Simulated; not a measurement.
# The stack of 1T-GeClI under 1T-ZrS2, shifted by a third of the diagonal between two gates, part 2 of 4

How do the bands of the stack of 1T-GeClI under 1T-ZrS2, shifted by a third of the diagonal follow a displacement field between two gates?

Plane-wave DFT, PBEsol-D3(BJ), built-in PAW (the session's first sound run).

So far. Step 2 (Relaxing the slab): The lattice constant a goes from 3.682 to 3.734 Å.

**3. Gated layer, displacement field 0**

The slab is cut off from its images along the normal. Two sheets of opposite charge stand for the gates, so the stack stays neutral in a displacement field; barriers ahead of the sheets keep electrons from leaking to them. The uncharged case sets the zero.

The cell differs from the one that the last finished run ended in (c 40.803 → 47.517 Å).

Contents of input.yaml:

```yaml
crystal:
  lattice:
    - [3.7340625093, 0.0, 0.0]
    - [-1.8670312546, 3.2337929923, 0.0]
    - [0.0, 0.0, 47.5169161801]
  atoms:
    - { symbol: I, position: [0.6666666667, 0.3333333333, 0.4051188829] }
    - { symbol: Ge, position: [0.0, 0.0, 0.4458157645] }
    - { symbol: Cl, position: [0.3333333333, 0.6666666667, 0.4772357788] }
    - { symbol: S, position: [0.0, 0.0, 0.5362949706] }
    - { symbol: Zr, position: [0.3333333333, 0.6666666667, 0.565531705] }
    - { symbol: S, position: [0.6666666667, 0.3333333333, 0.5948811171] }
  periodic: [true, true, false]
  symmetry: { detect: true }
kpoints:
  mp_grid: { grid: [24, 24, 1] }
  band_path:
    path: [[0, 0, 0], [0.5, 0, 0], [0.33333333, 0.33333333, 0], [0, 0, 0]]
    npoints: 16
hamiltonian:
  xc: pbesol
  dispersion: d3bj
scf:
  occupations: { method: fermi_dirac, width: 0.05 }
  convergence: { dr2_threshold: 1.0e-10 }
output:
  forces: true
  eigenvalues: true
  dos: { projected: true, e_range: [-3, 3], de: 0.01 }
  write_potential: true
  write_density: true
  volumetric_format: npy
  elf: true
external_charges:
  - { charge: 0, barrier: 10, axis: 3, height: 31.267, sigma: 0.25 }
  - { charge: 0, barrier: 10, axis: 3, height: 16.25, sigma: 0.25 }
```

Launch:

```
$ dft run input.yaml --threads 4 --pin off --max-ram 6144MiB --backend cpu --events-out ev --progress --plain --runs-dir out
```

Numbers of over 12 decimals in the logs are rounded to 6 here.

Output:

```text
[...]
Crystal: 6 atoms, lattice volume = 573.776 Å³
Basis set: ecut = 420 eV, 11307 PW (Γ), exchange–correlation on 50×50×640 points (8 copies of the dense FFT grid, shifted against one another)
Bands: 38, of which v1, the nominal top of the filled ones, is band 31 counted from 1 (30 counted from 0)
Symmetry: 6 space group operations
[...]
k-points: 61 of 576 (time reversal used)
[...]
SCF iter   1: F=—  HF=-18652.377671 eV  |F-HF|=—  |Δ(HF+E_count)|=         —  Δρ=2.39e-3  dr2=1.04e-1  ethr=1.77e-3  ⟨swp⟩=18.9  Hψ=18548  notcnv=0  defer=3
[...]
SCF iter  14: F=-18652.361156 eV  HF=-18652.361156 eV  |F-HF|=1.56e-9  |Δ(HF+E_count)|=   3.90e-9  Δρ=6.93e-8  dr2=7.53e-11  ethr=1.00e-12  ⟨swp⟩=19.5  Hψ=18694  notcnv=0
SCF 1 converged in 14 iterations: F = -18652.361156 eV  dr2 = 7.53e-11
[...]
NSCF: frozen V_eff on 49 k-points
SCF converged after 14 iterations
Free energy (F): -18652.361156 eV
[...]
Internal energy: -18652.361153 eV  (E = F + TS)
E sigma→0 (E₀):  -18652.361154 eV
Entropy (-TS):   -0.000004 eV (-0.001 meV/atom)
Fermi energy:    -5.178381 eV
[...]
--- Forces (eV/Å), atoms and charges each counted from 1 ---
  atom   1  I      0.00000000     0.00000000     0.04067961
  atom   2  Ge     0.00000000     0.00000000     0.00708888
  atom   3  Cl    -0.00000000    -0.00000000    -0.00303780
  atom   4  S      0.00000000     0.00000000    -0.00107202
  atom   5  Zr     0.00000000     0.00000000    -0.00022243
  atom   6  S      0.00000000    -0.00000000    -0.01737255
  external charge   1     0.00000000     0.00000000     0.01882259
  external charge   2     0.00000000     0.00000000    -0.04488594
  max |Σ_I F_I| component, the external charges' with the atoms': 3.41e-7 eV/Å
--- Band table (eV; the first three rows and the last of 61) ---
  k-point 0: bands = [... 27 lower, -6.0506, -5.9869, -5.9131, -5.9131, -4.3878, -4.3878, -3.2666, -2.7979, ... 3 higher]
  k-point 1: bands = [... 27 lower, -6.1504, -6.1074, -5.9401, -5.8356, -4.3523, -4.3193, -3.2351, -2.7138, ... 3 higher]
  k-point 2: bands = [... 27 lower, -6.4239, -6.2507, -6.0167, -5.7741, -4.2935, -4.1420, -3.1578, -2.5975, ... 3 higher]
  k-point 60: bands = [... 27 lower, -7.7558, -7.6483, -7.3626, -6.4835, -3.8312, -2.8399, -2.8299, -2.7400, ... 3 higher]
```

It took 96 s on 4 threads of AMD EPYC 7R43, shared host; peak memory 1.7 GiB; 6.3 min of CPU time.

This step gave:

| Item | Value |
| --- | --- |
| gap along the path | 1.050 eV |
| smallest direct gap along the path | 1.480 eV |
| gap, the smaller of path and mesh | 1.050 eV |
| potential beyond the upper barrier and gate, less the barrier, from the Fermi level | 5.658 eV |

Running mean over a fixed 2.5 Å (it still follows the layers) of the planar mean; beyond a gate it holds the 10 eV model barrier. The electron's electrostatic potential energy less the Fermi level by z:

z (Å), electron's electrostatic potential energy less the Fermi level (eV) and a bar from the least value:
```
        4       14.7 #############################
        6       14.7 #############################
        8       14.7 #############################
       10       14.7 #############################
       12       14.7 #############################
       14       14.7 #############################
       16       10.7 #######################
       18        1.7 ############
       20       -3.5 #####
       22       -4.7 ###
       24        1.3 ###########
       26       -7.3 
       28       -5.8 ##
       30        5.0 ################
       32       13.6 ###########################
       34       15.7 ##############################
       36       15.7 ##############################
       38       15.7 ##############################
       40       15.7 ##############################
       42       15.7 ##############################
```

The density of states has structure finer than the step of the table below, so its rows give means over 0.2 eV, whole bins alone (the curve runs from -3 to 2.5 eV). Peaks (eV: height): -2.82: 9.37, -2.76: 14.1, -2.67: 12.8, -2.52: 8.93, -1.03: 9.01, 2.37: 12.0, 2.49: 12.3.

Table of density of states by energy, zero at the Fermi level of the run, which the smearing sets inside the gap; means over each step:

```
energy (eV)  density of states (states/eV a cell)
       -2.8                                  6.43
       -2.6                                  6.86
       -2.4                                  3.81
       -2.2                                  3.41
       -2.0                                  5.42
       -1.8                                  4.89
       -1.6                                  3.88
       -1.4                                  3.66
       -1.2                                  5.50
       -1.0                                  4.20
       -0.8                                  1.83
       -0.6                                  1.89
       -0.4                                     0
       -0.2                                     0
        0.0                                     0
        0.2                                     0
        0.4                                     0
        0.6                                  1.43
        0.8                                  2.37
        1.0                                  2.89
        1.2                                  2.70
        1.4                                  1.95
        1.6                                 0.836
        1.8                                  1.26
        2.0                                  2.37
        2.2                                  5.13
        2.4                                  8.21
```

Projected DOS per atom over height of the atomic layer and energy from the Fermi level. Layers: I Ge Cl S Zr S from below.

Ten even steps from '_' (0.00 states/eV) to '@' (4.64 states/eV), each cell a mean:
```
__--____@@__
__..____++__
________::__
________..__
________--__
________==__
________==__
________::__
____________
____________
____________
____________
......______
::__________
::....::__::
::......__..
::____::__::
::____--__--
::____::__::
::____::__..
::__..==::--
--__....__::
```
Columns: height of the atomic layer (Å) from 19.2 to 28.3 (not evenly spaced); rows upwards: energy from the Fermi level (eV) from -2.98 to 2.47.

Electronic bands along the path, in eV, zero at the Fermi level of the run, which the smearing sets inside the gap:

```
  point  band 28  band 29  band 30  band 31  band 32  band 33  band 34  band 35
      Γ    -0.87    -0.81    -0.73    -0.73     0.79     0.79     1.91     2.38
halfway    -1.73    -1.38    -1.10    -0.91     0.77     1.94     2.17     2.55
      M    -2.03    -1.90    -1.81    -1.70     0.51     2.38     2.44     2.57
halfway    -2.65    -2.47    -1.99    -1.32     1.07     2.33     2.37     2.68
      K    -2.58    -2.47    -2.18    -1.31     1.35     2.34     2.35     2.44
halfway    -2.30    -2.08    -1.15    -0.71     1.29     1.62     2.58     2.70
      Γ    -0.87    -0.81    -0.73    -0.73     0.79     0.79     1.91     2.38
```

ELF in the ca plane at fractional y = 0.000, with atoms of Ge and S within 0.2 Å of it. It is the smooth field of the valence electrons, not physical close to the nuclei.

Ten even steps from '0' (0.00) to '9' (0.89), each cell a mean:
```
00000000000000001342014410004997258841000000
00000000000012332344344311002799898621122110
00000000001246665434433334300378986211356542
00000000002578877642223577620035542111478864
00000000013678877741014788740001110112589985
00000000012578877642113688730012321112589875
00000000001367777533332456410257863111477753
00000000000134554344443222101699998411244321
00000000000001111343124310003898679741111000
00000000000000001341003420005995038851000000
```
Columns run along c (16.0 Å, from fractional 0.29 to 0.63 of the cell), rows up along a (3.7 Å). Atoms in or near the plane, at fractional coordinates: Ge at (0.45, 0.00), S at (0.54, 0.00).

Electrostatic potential energy in the ca plane at fractional y = 0.000, with atoms of Ge and S within 0.2 Å of it. With pseudopotentials it is smooth inside the atoms' cores, unlike the true potential.

Values in eV, 6 rows by 16 columns, each cell a mean:
```
 -1  -3 -27 -33  -5   0 -13 -37 -10  -2  -1   0   1   8  10  10
 -3  -5  -9 -12  -3  -1  -2 -10  -7  -5  -2   0   1   8  10  10
 -7 -11  -4  -3  -4  -1   0  -4 -12 -10  -5   0   1   8  10  10
 -6  -9  -4  -4  -4  -1  -1  -4 -11  -9  -4   0   1   8  10  10
 -2  -4 -14 -19  -3   0  -5 -19  -7  -4  -1   0   1   8  10  10
 -1  -3 -29 -36  -6   0 -16 -37 -12  -2   0   0   1   8  10  10
```
Columns run along c (16.0 Å, from fractional 0.38 to 0.72 of the cell; values clipped at the 3rd and 97th percentile), rows up along a (3.7 Å). Atoms in or near the plane, at fractional coordinates: Ge at (0.45, 0.00), S at (0.54, 0.00).

Valence density in the ca plane at fractional y = 0.000, with atoms of Ge and S within 0.2 Å of it. It is the smooth field of the valence electrons, not physical close to the nuclei.

Ten steps, logarithmic in the rise over the least value, from '0' (0 e/Å³) to '9' (38 e/Å³), each cell a mean:
```
00000000000000000025873100000122222100000000
00000000000000000012331000000012222100000000
00000000000000011001111000000001111100000000
00000000000001111100000111000000000111111000
00000000000001111100000111000000000111111100
00000000000001111100000111000000000111111100
00000000000000111000000000000001111000111000
00000000000000000011221000000012221100000000
00000000000000000014652100000122222100000000
00000000000000000127983100000122022100000000
```
Columns run along c (16.0 Å, from fractional 0.29 to 0.63 of the cell), rows up along a (3.7 Å). Atoms in or near the plane, at fractional coordinates: Ge at (0.45, 0.00), S at (0.54, 0.00).

The gap, the smaller of path and mesh, is 1.050 eV.

**4. Gated layer, displacement field 0.543 V/nm**

input.yaml: that of step 3 with these lines changed.

```diff
@@ -28,3 +28,2 @@
   eigenvalues: true
-  dos: { projected: true, e_range: [-3, 3], de: 0.01 }
   write_potential: true
@@ -32,5 +31,6 @@
   volumetric_format: npy
-  elf: true
 external_charges:
   - { charge: 0, barrier: 10, axis: 3, height: 31.267, sigma: 0.25 }
+  - { charge: -0.003623, axis: 3, height: 32.767, sigma: 0.5 }
   - { charge: 0, barrier: 10, axis: 3, height: 16.25, sigma: 0.25 }
+  - { charge: 0.003623, axis: 3, height: 14.75, sigma: 0.5 }
```

Output:

```text
[...]
Crystal: 6 atoms, lattice volume = 573.776 Å³
Basis set: ecut = 420 eV, 11307 PW (Γ), exchange–correlation on 50×50×640 points (8 copies of the dense FFT grid, shifted against one another)
Bands: 38, of which v1, the nominal top of the filled ones, is band 31 counted from 1 (30 counted from 0)
Symmetry: 6 space group operations
[...]
k-points: 61 of 576 (time reversal used)
[...]
SCF iter   1: F=—  HF=-18653.392221 eV  |F-HF|=—  |Δ(HF+E_count)|=         —  Δρ=1.84e-2  dr2=3.66e0  ethr=3.10e-3  ⟨swp⟩=18.2  Hψ=17643  notcnv=0  defer=1
[...]
SCF iter  16: F=-18652.356937 eV  HF=-18652.356937 eV  |F-HF|=1.82e-11  |Δ(HF+E_count)|=  3.53e-10  Δρ=5.40e-8  dr2=9.08e-12  ethr=1.00e-12  ⟨swp⟩=25.1  Hψ=19505  notcnv=0
SCF 1 converged in 16 iterations: F = -18652.356937 eV  dr2 = 9.08e-12
[...]
SCF converged after 16 iterations
Free energy (F): -18652.356937 eV
[...]
Internal energy: -18652.356934 eV  (E = F + TS)
E sigma→0 (E₀):  -18652.356935 eV
Entropy (-TS):   -0.000002 eV (-0.000 meV/atom)
Fermi energy:    -5.181739 eV
[...]
--- Forces (eV/Å), atoms and charges each counted from 1 ---
  atom   1  I      0.00000000     0.00000000     0.03264994
  atom   2  Ge     0.00000000     0.00000000     0.02651026
  atom   3  Cl    -0.00000000    -0.00000000    -0.01437199
  atom   4  S      0.00000000     0.00000000    -0.01132014
  atom   5  Zr     0.00000000     0.00000000     0.02196605
  atom   6  S     -0.00000000    -0.00000000    -0.02806936
  external charge   1     0.00000000     0.00000000     0.01839960
  external charge   2     0.00000000     0.00000000    -0.00009855
  external charge   3     0.00000000     0.00000000    -0.04576369
  external charge   4     0.00000000     0.00000000     0.00009778
  max |Σ_I F_I| component, the external charges' with the atoms': 1.05e-7 eV/Å
--- Band table (eV; the first three rows and the last of 61) ---
  k-point 0: bands = [... 27 lower, -6.0268, -6.0010, -5.9558, -5.9558, -4.3643, -4.3643, -3.2502, -2.8300, ... 3 higher]
  k-point 1: bands = [... 27 lower, -6.1456, -6.0836, -5.9828, -5.8625, -4.3288, -4.2957, -3.2172, -2.7472, ... 3 higher]
  k-point 2: bands = [... 27 lower, -6.4251, -6.2270, -6.0592, -5.7997, -4.2700, -4.1184, -3.1388, -2.6309, ... 3 higher]
  k-point 60: bands = [... 27 lower, -7.7421, -7.6192, -7.3423, -6.5181, -3.8086, -2.8165, -2.8074, -2.7784, ... 3 higher]
```

The job ended after 1.8 min (4 threads; peak memory 1.6 GiB; 6.8 min of CPU time).

This step gave:

* gap along the path: 1.103 eV
* smallest direct gap along the path: 1.529 eV
* gap, the smaller of path and mesh: 1.103 eV
* potential beyond the upper barrier and gate, less the barrier, from the Fermi level: 5.882 eV

The electronic bands at the labelled points (eV, zero at the Fermi level of the run, which the smearing sets inside the gap):

```
  point  band 28  band 29  band 30  band 31  band 32  band 33  band 34  band 35
      Γ    -0.85    -0.82    -0.77    -0.77     0.82     0.82     1.93     2.35
halfway    -1.70    -1.42    -1.08    -0.95     0.80     1.97     2.14     2.56
      M    -2.05    -1.92    -1.80    -1.70     0.53     2.41     2.41     2.59
halfway    -2.66    -2.45    -1.97    -1.34     1.09     2.35     2.40     2.65
      K    -2.56    -2.44    -2.16    -1.34     1.37     2.37     2.37     2.40
halfway    -2.28    -2.11    -1.12    -0.75     1.32     1.64     2.58     2.69
      Γ    -0.85    -0.82    -0.77    -0.77     0.82     0.82     1.93     2.35
```

The gap, the smaller of path and mesh, is 1.103 eV.

**5. Gated layer, displacement field 1.09 V/nm**

input.yaml: that of step 4 with these lines changed.

```diff
@@ -33,4 +33,4 @@
   - { charge: 0, barrier: 10, axis: 3, height: 31.267, sigma: 0.25 }
-  - { charge: -0.003623, axis: 3, height: 32.767, sigma: 0.5 }
+  - { charge: -0.007245, axis: 3, height: 32.767, sigma: 0.5 }
   - { charge: 0, barrier: 10, axis: 3, height: 16.25, sigma: 0.25 }
-  - { charge: 0.003623, axis: 3, height: 14.75, sigma: 0.5 }
+  - { charge: 0.007245, axis: 3, height: 14.75, sigma: 0.5 }
```

Output:

```text
[...]
Crystal: 6 atoms, lattice volume = 573.776 Å³
Basis set: ecut = 420 eV, 11307 PW (Γ), exchange–correlation on 50×50×640 points (8 copies of the dense FFT grid, shifted against one another)
Bands: 38, of which v1, the nominal top of the filled ones, is band 31 counted from 1 (30 counted from 0)
Symmetry: 6 space group operations
[...]
k-points: 61 of 576 (time reversal used)
[...]
--- Band table (eV; the first three rows and the last of 61) ---
  k-point 0: bands = [... 27 lower, -6.0034, -6.0034, -5.9986, -5.9986, -4.3408, -4.3408, -3.2362, -2.8602, ... 3 higher]
  k-point 1: bands = [... 27 lower, -6.1291, -6.0601, -6.0256, -5.8872, -4.3053, -4.2722, -3.2009, -2.7794, ... 3 higher]
  k-point 2: bands = [... 27 lower, -6.4232, -6.2035, -6.1020, -5.8237, -4.2465, -4.0949, -3.1210, -2.6635, ... 3 higher]
  k-point 60: bands = [... 27 lower, -7.7289, -7.5898, -7.3217, -6.5528, -3.7862, -2.8171, -2.7935, -2.7849, ... 3 higher]
[key lines of the parts left out:]
SCF converged after 17 iterations
Free energy (F): -18652.351230 eV
Fermi energy:    -5.184291 eV
```

The job ended after 1.9 min (4 threads; peak memory 1.6 GiB).

The gap, the smaller of path and mesh, is 1.154 eV.

(Part 2 of 4 ends here.)

[Logs are printed without paths, hosts, clocks, repeated set-up lines and the standing remarks that a program may print on its own settings, such as how far it seeks lower states.]

[Hosts, paths, dates, database ids (printed as entryN), source tags and the programs' standing remarks are cut or masked in the printed files.]

[Maps of the electrostatic potential energy from the program leave out the sawtooth potential of an applied field or a dipole correction, so their vacuum need not be flat; planar profiles and work functions include it.]
